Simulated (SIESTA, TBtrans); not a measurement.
# Transport through 13 atomic layers of AlAs(001), As-terminated, between Fe(100) leads (relaxed at zero bias, lead layers held)

A study of how the conductance of 13 atomic layers of AlAs(001), As-terminated, between Fe(100) leads (relaxed at zero bias, lead layers held) changes with the level of theory. The current runs along the third cell vector; the first and last atoms are layers of the leads.

Method: PBE, numerical atomic orbitals (DZP), PseudoDojo norm-conserving files converted to PSML; other levels are named step by step, in the first sound run; inputs show where later runs differ, in SIESTA 5.4.2 and TBtrans 5.4.2.

## (1) The starting structure

The cell holds 47 atoms: 34 Fe, 7 As and 6 Al. Its edges and angles: a = 4.002 Å, b = 4.002 Å, c = 43.308 Å, α = 90.0°, β = 90.0°, γ = 90.0°. Regions: left electrode layer, 12 atoms (12 Fe); scattering region, 23 atoms (10 Fe, 7 As and 6 Al); right electrode layer, 12 atoms (12 Fe). The structure's axis is c.

## (2) Relaxing the channel

Contact distances set the coupling to the leads, so they are relaxed before any transport step; the lead layers are held so that they stay copies of the electrode cell.

RELAX.fdf reads:

```
SystemLabel RELAX
NumberOfAtoms 47
NumberOfSpecies 3
%block ChemicalSpeciesLabel
  1 26 Fe
  2 33 As
  3 13 Al
%endblock ChemicalSpeciesLabel
LatticeConstant 1.0 Ang
%block LatticeVectors
  4.002224 0.000000 0.000000
  0.000000 4.002224 0.000000
  0.000000 0.000000 43.307556
%endblock LatticeVectors
AtomicCoordinatesFormat Ang
%block AtomicCoordinatesAndAtomicSpecies
  0.000000 0.000000 0.707500 1
  2.001112 2.001112 0.707500 1
  2.001112 0.000000 2.122500 1
  0.000000 2.001112 2.122500 1
  0.000000 0.000000 3.537500 1
  2.001112 2.001112 3.537500 1
  2.001112 0.000000 4.952500 1
  0.000000 2.001112 4.952500 1
  0.000000 0.000000 6.367500 1
  2.001112 2.001112 6.367500 1
  2.001112 0.000000 7.782500 1
  0.000000 2.001112 7.782500 1
  0.000000 0.000000 9.197500 1
  2.001112 2.001112 9.197500 1
  2.001112 0.000000 10.612500 1
  0.000000 2.001112 10.612500 1
  0.000000 0.000000 12.256778 2
  2.001112 0.000000 13.705028 3
  2.001112 2.001112 15.153278 2
  0.000000 2.001112 16.601528 3
  0.000000 0.000000 18.049778 2
  2.001112 0.000000 19.498028 3
  2.001112 2.001112 20.946278 2
  0.000000 2.001112 22.394528 3
  0.000000 0.000000 23.842778 2
  2.001112 0.000000 25.291028 3
  2.001112 2.001112 26.739278 2
  0.000000 2.001112 28.187528 3
  0.000000 0.000000 29.635778 2
  2.001112 0.000000 31.280056 1
  0.000000 2.001112 31.280056 1
  0.000000 0.000000 32.695056 1
  2.001112 2.001112 32.695056 1
  2.001112 0.000000 34.110056 1
  0.000000 2.001112 34.110056 1
  0.000000 0.000000 35.525056 1
  2.001112 2.001112 35.525056 1
  2.001112 0.000000 36.940056 1
  0.000000 2.001112 36.940056 1
  0.000000 0.000000 38.355056 1
  2.001112 2.001112 38.355056 1
  2.001112 0.000000 39.770056 1
  0.000000 2.001112 39.770056 1
  0.000000 0.000000 41.185056 1
  2.001112 2.001112 41.185056 1
  2.001112 0.000000 42.600056 1
  0.000000 2.001112 42.600056 1
%endblock AtomicCoordinatesAndAtomicSpecies
%block DM.InitSpin
  1 2.50
  2 2.50
  3 2.50
  4 2.50
  5 2.50
  6 2.50
  7 2.50
  8 2.50
  9 2.50
  10 2.50
  11 2.50
  12 2.50
  13 2.50
  14 2.50
  15 2.50
  16 2.50
  30 2.50
  31 2.50
  32 2.50
  33 2.50
  34 2.50
  35 2.50
  36 2.50
  37 2.50
  38 2.50
  39 2.50
  40 2.50
  41 2.50
  42 2.50
  43 2.50
  44 2.50
  45 2.50
  46 2.50
  47 2.50
%endblock DM.InitSpin
XC.Functional GGA
XC.Authors PBE
PAO.BasisSize DZP
PAO.EnergyShift 0.01 Ry
PAO.SplitNorm 0.15
Mesh.Cutoff 200 Ry
ElectronicTemperature 1200 K
Spin polarized
MaxSCFIterations 100
SCF.MustConverge false
SCF.DM.Tolerance 0.001
SCF.H.Tolerance 0.01 eV
SCF.Mixer.Method Pulay
SCF.Mixer.Weight 0.1
SCF.Mixer.History 8
WriteMullikenPop 1
%block kgrid.MonkhorstPack
  3 0 0 0.0
  0 3 0 0.0
  0 0 1 0.0
%endblock kgrid.MonkhorstPack
MD.TypeOfRun Broyden
MD.Steps 14
MD.MaxForceTol 0.1 eV/Ang
MD.MaxDispl 0.15 Ang
Geometry.Must.Converge false
WriteForces true
WriteMDXmol true
%block Geometry.Constraints
  atom [1 -- 12]
  atom [36 -- 47]
%endblock Geometry.Constraints
```

On the command line:

```bash
> OMP_NUM_THREADS=1 mpirun -n 4 siesta RELAX.fdf > relax.out
```

Output:

```text
[set-up: chosen lines alone; mixer, timer, moment and ruler lines and repeats of a warning are left out throughout]
                           *  WELCOME TO SIESTA  *
reinit: Reading from file RELAX.fdf
reinit: System Label: RELAX
Semicore shell(s) with  8 electrons included in the valence for Fe
Semicore shell(s) with 10 electrons included in the valence for As
%block PAO.Basis                 # Define Basis set
# WARNING: This information might be incomplete!
Fe                    5                    # Species label, number of l-shells
 n=3   0   1                         # n, l, Nzeta
   2.379
   1.000
 n=4   0   2                         # n, l, Nzeta
   6.575      4.796
   1.000      1.000
 n=3   1   1                         # n, l, Nzeta
   2.635
   1.000
 n=4   1   1                         # n, l, Nzeta
   6.575
   1.000
 n=3   2   2                         # n, l, Nzeta
   4.098      2.575
   1.000      1.000
As                    4                    # Species label, number of l-shells
 n=4   0   2                         # n, l, Nzeta
   4.878      3.442
   1.000      1.000
 n=4   1   2                         # n, l, Nzeta
   6.330      4.543
   1.000      1.000
 n=3   2   1                         # n, l, Nzeta
   2.547
   1.000
 n=4   2   1                         # n, l, Nzeta
   6.330
   1.000
Al                    2                    # Species label, number of l-shells
 n=3   0   2                         # n, l, Nzeta
   6.130      4.449
   1.000      1.000
 n=3   1   2 P   1                   # n, l, Nzeta, Polarization, NzetaPol
   7.969      5.883
   1.000      1.000
%endblock PAO.Basis
siesta: System type = bulk
initatomlists: Number of atoms, orbitals, and projectors:     47   850   846
redata: Spin configuration                          = collinear
redata: Mesh Cutoff                                 =   200.0000 Ry
redata: Max. number of SCF Iter                     =      100
Total number of electrons:   667.000000
siesta: k-grid: Number of k-points = 5
  [ 1 -- 12 ]
  [ 36 -- 47 ]
                        Begin Broyden opt. move =      0
Attempting to read DM from file... Failed...
InitMesh: MESH = 36 x 36 x 384 = 497664
InitMesh: Mesh cutoff (required, used) =   200.000   217.289 Ry
[...]
iscf     Eharris(eV)        E_KS(eV)     FreeEng(eV)     dDmax    Ef(eV) dHmax(eV)
   scf:    1  -135623.368947  -136249.586321  -136251.029787  0.608699 -2.264192 78.348161
   scf:    2    80853.733984   -65592.607521   -65593.924769  0.860517 -6.087671**********
   scf:    3   -18016.145991  -117147.006724  -117148.712790  1.005554 -3.229487**********
   scf:    4  -137800.753712  -136023.590080  -136024.921164  0.822667 -3.095759113.985667
   scf:    5  -136483.188761  -136409.728494  -136410.925416  0.247589 -3.189491 57.272557
   scf:    6  -136356.538832  -136423.406587  -136424.603394  0.081733 -3.198892 48.634013
   scf:    7  -136372.068693  -136454.383376  -136455.504049  0.332051 -3.529078 34.190613
   scf:    8  -136419.815827  -136459.964535  -136461.100145  0.096301 -3.681237 38.591035
   scf:    9  -136483.500919  -136483.745319  -136484.913125  0.085404 -3.783934 20.177054
   scf:   10  -136491.238788  -136498.005146  -136499.232604  0.106014 -4.058018  7.285061
   scf:   11  -136502.765860  -136502.851751  -136504.064223  0.057312 -4.241437  6.707075
   scf:   12  -136489.530063  -136499.898924  -136501.098364  0.047499 -4.256199 10.043498
[... 100 or more further cycles, with the geometry moves between them ...]
   scf:    5  -136502.739083  -136503.296218  -136504.436886  0.023773 -4.197370  6.736338
   scf:    6  -136504.344400  -136504.225917  -136505.364828  0.010585 -4.192377  1.260439
   scf:    7  -136504.277560  -136504.274743  -136505.410642  0.004154 -4.192862  0.488332
   scf:    8  -136504.279810  -136504.278458  -136505.413905  0.001154 -4.193024  0.285231
   scf:    9  -136504.280343  -136504.279769  -136505.414863  0.000496 -4.193312  0.151633
   scf:   10  -136504.279911  -136504.279995  -136505.415189  0.000438 -4.193401  0.033651
   scf:   11  -136504.279882  -136504.279974  -136505.415128  0.000223 -4.193319  0.061021
   scf:   12  -136504.279966  -136504.279993  -136505.415208  0.000174 -4.193321  0.029064
   scf:   13  -136504.279965  -136504.279991  -136505.415212  0.000098 -4.193338  0.020278
   scf:   14  -136504.279846  -136504.279935  -136505.415217  0.000218 -4.193335  0.025474
   scf:   15  -136504.279960  -136504.279954  -136505.415228  0.000042 -4.193321  0.011509
   scf:   16  -136504.279977  -136504.279966  -136505.415230  0.000020 -4.193328  0.009805
SCF Convergence by DM+H criterion
max |DM_out - DM_in|         :     0.0000196105
max |H_out - H_in|      (eV) :     0.0098047106
SCF cycle converged after 16 iterations
[...]
siesta: E_KS(eV) =          -136504.2800
[...]
Max    0.097777    constrained
[...]
[... cut ...]
[...]
outcoor: Relaxed atomic coordinates (Ang):
[...]
siesta: Final energy (eV):
siesta:  Band Struct. =  -22870.197835
siesta:       Kinetic =   68010.793160
siesta:       Hartree =  660361.184425
siesta:         Edftu =       0.000000
siesta:       Eso     =       0.000000
siesta:    Ext. field =       0.000000
siesta:         Exch. =  -20021.525547
siesta:         Corr. =   -1146.286156
siesta:     Bulk bias =       0.000000
siesta:   Exch.-corr. =  -21167.811703
siesta:  Ion-electron =-1391837.476477
siesta:       Ion-ion =  548129.030628
siesta:       Ekinion =       0.000000
siesta: D3 dispersion =       0.000000
siesta:         Total = -136504.279966
siesta:         Fermi =      -4.193328
[...]
WARNING: BASIS_ENTHALPY and BASIS_HARRIS_ENTHALPY files are deprecated. They will be removed in future releases.
[...]
Job completed
Job completed
```

The job ended after 19 min (4 MPI ranks of Arm Neoverse V2, shared host; peak memory 1.4 GiB).

Relaxation path:

| step | energy less that of the first step (eV) |
| --- | --- |
| 1 | 0.0000 |
| 2 | -0.0239 |
| 3 | -0.0630 |

The atoms that moved most (Å):

| atom | dx | dy | dz | length |
| --- | --- | --- | --- | --- |
| As17 | 0.000 | 0.000 | -0.046 | 0.046 |
| As29 | 0.000 | 0.000 | 0.046 | 0.046 |
| Fe16 | 0.000 | 0.000 | 0.042 | 0.042 |
| Fe30 | 0.000 | 0.000 | -0.040 | 0.040 |
| Al18 | 0.000 | 0.000 | 0.015 | 0.015 |
| Al28 | 0.000 | 0.000 | -0.015 | 0.015 |
| As27 | 0.000 | 0.000 | 0.011 | 0.011 |
| As19 | 0.000 | 0.000 | -0.010 | 0.010 |

This step gave:

- free energy: -136505.4152 eV
- Fermi energy: -4.193 eV
- orbitals: 850
- largest force component on a free atom: 0.09778 eV/Å
- geometry steps: 4

Mulliken moment by element, in μB:

| element | atoms | mean | spread (r.m.s.) | least | largest |
| --- | --- | --- | --- | --- | --- |
| Fe | 34 | 2.30 | 0.15 | 2.21 | 2.71 |
| As | 7 | -0.03 | 0.04 | -0.09 | 0.01 |
| Al | 6 | 0.01 | 0.01 | 0.00 | 0.03 |

The atoms farthest from the mean of their element:

| atom | x, y, z (Å) | Mulliken moment (μB) |
| --- | --- | --- |
| Fe15 | 2.00, 0.00, 10.61 | 2.71 |
| Fe31 | 0.00, 2.00, 31.28 | 2.71 |
| Fe16 | 0.00, 2.00, 10.65 | 2.65 |
| Fe30 | 2.00, 0.00, 31.24 | 2.65 |
| Fe33 | 2.00, 2.00, 32.70 | 2.43 |
| Fe14 | 2.00, 2.00, 9.19 | 2.43 |
| Fe38 | 2.00, 0.00, 36.94 | 2.21 |
| Fe8 | 0.00, 2.00, 4.95 | 2.21 |

The path lists 3 of the run's 4 geometries; the energy of the last one is missing from the table. From the first geometry to the last the energy changes by -0.0649 eV.

## (3) One principal layer of the lead

This step: PBE, numerical atomic orbitals (DZP), PseudoDojo norm-conserving files converted to PSML; periodic bulk run (SIESTA 5.4.2).

System of this step: principal layer of the lead. The cell holds 12 atoms: 12 Fe. Its edges and angles: a = 4.002 Å, b = 4.002 Å, c = 8.490 Å, α = 90.0°, β = 90.0°, γ = 90.0°. The structure's axis is c.

First the electrode alone: a periodic run of one principal layer, saved for the self-energies. Its Fermi level is the reference for all that follows.

ELEC.fdf reads:

```
SystemLabel ELEC
NumberOfAtoms 12
NumberOfSpecies 3
%block ChemicalSpeciesLabel
  1 26 Fe
  2 33 As
  3 13 Al
%endblock ChemicalSpeciesLabel
LatticeConstant 1.0 Ang
%block LatticeVectors
  4.002224 0.000000 0.000000
  0.000000 4.002224 0.000000
  0.000000 0.000000 8.490000
%endblock LatticeVectors
AtomicCoordinatesFormat Ang
%block AtomicCoordinatesAndAtomicSpecies
  0.000000 0.000000 0.707500 1
  2.001112 2.001112 0.707500 1
  2.001112 0.000000 2.122500 1
  0.000000 2.001112 2.122500 1
  0.000000 0.000000 3.537500 1
  2.001112 2.001112 3.537500 1
  2.001112 0.000000 4.952500 1
  0.000000 2.001112 4.952500 1
  0.000000 0.000000 6.367500 1
  2.001112 2.001112 6.367500 1
  2.001112 0.000000 7.782500 1
  0.000000 2.001112 7.782500 1
%endblock AtomicCoordinatesAndAtomicSpecies
%block DM.InitSpin
  1 2.50
  2 2.50
  3 2.50
  4 2.50
  5 2.50
  6 2.50
  7 2.50
  8 2.50
  9 2.50
  10 2.50
  11 2.50
  12 2.50
%endblock DM.InitSpin
XC.Functional GGA
XC.Authors PBE
PAO.BasisSize DZP
PAO.EnergyShift 0.01 Ry
PAO.SplitNorm 0.15
Mesh.Cutoff 300 Ry
ElectronicTemperature 300 K
Spin polarized
MaxSCFIterations 200
SCF.MustConverge true
SCF.DM.Tolerance 0.0001
SCF.H.Tolerance 0.001 eV
SCF.Mixer.Method Pulay
SCF.Mixer.Weight 0.05
SCF.Mixer.History 10
WriteMullikenPop 1
%block kgrid.MonkhorstPack
  6 0 0 0.0
  0 6 0 0.0
  0 0 12 0.0
%endblock kgrid.MonkhorstPack
Diag.ParallelOverK true
TS.HS.Save true
TS.DE.Save true
```

On the command line:

```bash
> OMP_NUM_THREADS=1 mpirun -n 4 siesta ELEC.fdf > periodic.lead.out
```

Output:

```text
[set-up: chosen lines alone; mixer, timer, moment and ruler lines and repeats of a warning are left out throughout]
                           *  WELCOME TO SIESTA  *
reinit: Reading from file ELEC.fdf
reinit: System Label: ELEC
Semicore shell(s) with  8 electrons included in the valence for Fe
Semicore shell(s) with 10 electrons included in the valence for As
%block PAO.Basis                 # Define Basis set
# WARNING: This information might be incomplete!
Fe                    5                    # Species label, number of l-shells
 n=3   0   1                         # n, l, Nzeta
   2.379
   1.000
 n=4   0   2                         # n, l, Nzeta
   6.575      4.796
   1.000      1.000
 n=3   1   1                         # n, l, Nzeta
   2.635
   1.000
 n=4   1   1                         # n, l, Nzeta
   6.575
   1.000
 n=3   2   2                         # n, l, Nzeta
   4.098      2.575
   1.000      1.000
As                    4                    # Species label, number of l-shells
 n=4   0   2                         # n, l, Nzeta
   4.878      3.442
   1.000      1.000
 n=4   1   2                         # n, l, Nzeta
   6.330      4.543
   1.000      1.000
 n=3   2   1                         # n, l, Nzeta
   2.547
   1.000
 n=4   2   1                         # n, l, Nzeta
   6.330
   1.000
Al                    2                    # Species label, number of l-shells
 n=3   0   2                         # n, l, Nzeta
   6.130      4.449
   1.000      1.000
 n=3   1   2 P   1                   # n, l, Nzeta, Polarization, NzetaPol
   7.969      5.883
   1.000      1.000
%endblock PAO.Basis
siesta: System type = bulk
initatomlists: Number of atoms, orbitals, and projectors:     12   228   216
redata: Spin configuration                          = collinear
redata: Mesh Cutoff                                 =   300.0000 Ry
redata: Max. number of SCF Iter                     =      200
Total number of electrons:   192.000000
siesta: k-grid: Number of k-points = 240
Attempting to read DM from file... Failed...
InitMesh: MESH = 48 x 48 x 90 = 207360
InitMesh: Mesh cutoff (required, used) =   300.000   310.579 Ry
[...]
iscf     Eharris(eV)        E_KS(eV)     FreeEng(eV)     dDmax    Ef(eV) dHmax(eV)
   scf:    1   -40762.544081   -40880.024378   -40880.044632  0.476483 -2.216763 11.382260
   scf:    2   -40898.019531   -40889.247232   -40889.270209  0.043754 -2.578233  9.795123
   scf:    3   -40921.510044   -40915.604597   -40915.634112  0.238028 -4.828814  0.719027
   scf:    4   -40915.301884   -40915.642905   -40915.673283  0.023553 -4.565821  0.839085
   scf:    5   -40916.151918   -40915.890375   -40915.919462  0.038022 -4.657958  0.258410
   scf:    6   -40915.930461   -40915.914715   -40915.943966  0.004598 -4.704179  0.086423
   scf:    7   -40915.912724   -40915.917021   -40915.946484  0.008987 -4.748558  0.094943
   scf:    8   -40915.920448   -40915.919675   -40915.948928  0.001899 -4.727437  0.006093
   scf:    9   -40915.919744   -40915.919717   -40915.948949  0.000374 -4.728398  0.003354
   scf:   10   -40915.919711   -40915.919714   -40915.948948  0.000023 -4.728473  0.003535
   scf:   11   -40915.919717   -40915.919715   -40915.948949  0.000012 -4.728468  0.003492
   scf:   12   -40915.919753   -40915.919735   -40915.948951  0.000126 -4.727093  0.000810
mix: Pulay -- inversion failed, > SVD [rank/size] 7 / 9
   scf:   13   -40915.919733   -40915.919734   -40915.948951  0.000009 -4.727110  0.000733
SCF Convergence by DM+H criterion
max |DM_out - DM_in|         :     0.0000090428
max |H_out - H_in|      (eV) :     0.0007326963
SCF cycle converged after 13 iterations
[...]
siesta: E_KS(eV) =           -40915.9197
[...]
Max    0.000000    constrained
[...]
siesta: Final energy (eV):
siesta:  Band Struct. =   -6998.887456
siesta:       Kinetic =   18810.430183
siesta:       Hartree =    9997.167216
siesta:         Edftu =       0.000000
siesta:       Eso     =       0.000000
siesta:    Ext. field =       0.000000
siesta:         Exch. =   -5493.551747
siesta:         Corr. =    -315.207046
siesta:     Bulk bias =       0.000000
siesta:   Exch.-corr. =   -5808.758793
siesta:  Ion-electron =  -39971.668689
siesta:       Ion-ion =  -23943.089651
siesta:       Ekinion =       0.000000
siesta: D3 dispersion =       0.000000
siesta:         Total =  -40915.919734
siesta:         Fermi =      -4.727110
[...]
WARNING: BASIS_ENTHALPY and BASIS_HARRIS_ENTHALPY files are deprecated. They will be removed in future releases.
[...]
Mulliken Atomic Populations:
Atom #   charge [q] valence [e]      Sz [e]  Species
     1     0.000000   16.000000    2.223468  Fe
     2     0.000000   16.000000    2.223468  Fe
     3     0.000000   16.000000    2.223468  Fe
     4    -0.000000   16.000000    2.223468  Fe
     5     0.000000   16.000000    2.223468  Fe
     6    -0.000000   16.000000    2.223468  Fe
     7     0.000000   16.000000    2.223468  Fe
     8    -0.000000   16.000000    2.223468  Fe
     9     0.000000   16.000000    2.223468  Fe
    10    -0.000000   16.000000    2.223468  Fe
    11    -0.000000   16.000000    2.223468  Fe
    12    -0.000000   16.000000    2.223468  Fe
-------------------------------------------
 Total    -0.000000               26.681613
[...]
Job completed
Job completed
```

It took 88 s on 4 MPI ranks; peak memory 0.95 GiB.

Numbers from this step:

```yaml
free_energy: -40915.9490 eV
fermi_energy: -4.727 eV
orbitals: 228
largest_coupling_past_the_next_principal_layer: 0 eV
```

Mulliken moment by atom:

| atom | Mulliken moment (μB) |
| --- | --- |
| Fe1 | 2.22 |
| Fe2 | 2.22 |
| Fe3 | 2.22 |
| Fe4 | 2.22 |
| Fe5 | 2.22 |
| Fe6 | 2.22 |
| Fe7 | 2.22 |
| Fe8 | 2.22 |
| Fe9 | 2.22 |
| Fe10 | 2.22 |
| Fe11 | 2.22 |
| Fe12 | 2.22 |

SIESTA lists orbital radii in bohr. The longest on the lead's atoms, 6.58 bohr, is 3.48 Å, so two such orbitals overlap up to 6.96 Å; the nearest atoms of layers two apart are 10.11 Å apart. The projectors of the pseudopotentials let the Hamiltonian reach a little farther than the overlap.

A principal layer may touch only the next one. The stored Hamiltonian has no element past the next layer.

[end of part 1 of 4]

[Logs are printed without paths, hosts, clocks, repeated set-up lines and the standing remarks that a program may print on its own settings, such as how far it seeks lower states.]

[Hosts, paths, dates, database ids (printed as entryN), source tags and the programs' standing remarks are cut or masked in the printed files.]

[The hand estimate by Mott's formula is printed only where it lies within 25 % of the full integral.]
